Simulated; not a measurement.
# Gate voltage at the highest density: 1T-GeS2 monolayer

A layer charged from two gates alike needs a voltage that grows with the carrier density; the slope is e over the total capacitance.

How it was computed: unnamed code, plane waves with PAW datasets (the program's set soft_2), LDA; isolated slab, charged sheets 4 Å from the outer atoms behind model barriers, atoms held, Fermi-Dirac smearing of 0.02585 eV. The voltage is that of the gates (their mean) against the layer's Fermi level, from the uncharged case, which has a gap of 0.57 eV.

```
  run  added electrons (10¹³ per cm²)  gate voltage (V)
run 1                           −1.00             −0.55
run 2                           −2.00             −0.85
run 3                           −4.00             −1.44
run 4                           −7.00             −2.32
run 5                          −11.00                 ?
```

**Question.** What value belongs in the row marked “?”, and how far can the other rows tell?

A least-squares line through the 4 rows shown has slope 0.2948 and intercept −0.2582; no row lies more than 0.01 V off it. The capacitance is 1.602/0.2948 = 5.43 µF/cm², against 4.43 µF/cm² for plates 4 Å apart in vacuum on both sides; it is the larger, as where the added charge has its centre outside the outer atoms (not examined here). The intercept is mostly the shift of the Fermi level from inside the gap to the band edge. At −11.00 it gives 0.2948 × (−11.00) + (−0.2582) = −3.50 V, beyond the rows fitted. Rounding and scatter of the rows alone allow about ±0.012 V there.

The run itself gives −3.48 V: a miss of +0.02 V, or 0.6 % of the value. The capacitance rises a little towards the highest density.

**Limits.** The gates are model sheets, not atoms, and low densities sample few k-points.

Measured cost of this study's runs, whether or not they are used above (LDA, GeS2, 3 atoms, cutoff 420 eV), all on 4 threads of Intel Xeon Platinum 8488C (Sapphire Rapids), shared host:

| run | charge | k-mesh | wall time |
| --- | --- | --- | --- |
| cell relaxation | 0 | 12×12×1 | 12 s |
| SCF, bands and DOS | 0 | 48×48×1 | 38 s |
| SCF and bands | +0.009826 | 48×48×1 | 36 s |
| SCF and bands | +0.019652 | 48×48×1 | 35 s |
| SCF and bands | +0.039306 | 48×48×1 | 39 s |
| SCF and bands | +0.068784 | 48×48×1 | 35 s |
| SCF and bands | +0.10809 | 48×48×1 | 36 s |
| SCF, bands and DOS | -0.019652 | 48×48×1 | 38 s |
| SCF, bands and DOS | -0.058958 | 48×48×1 | 39 s |

[Logs are printed without paths, hosts, clocks, repeated set-up lines and the standing remarks that a program may print on its own settings, such as how far it seeks lower states.]
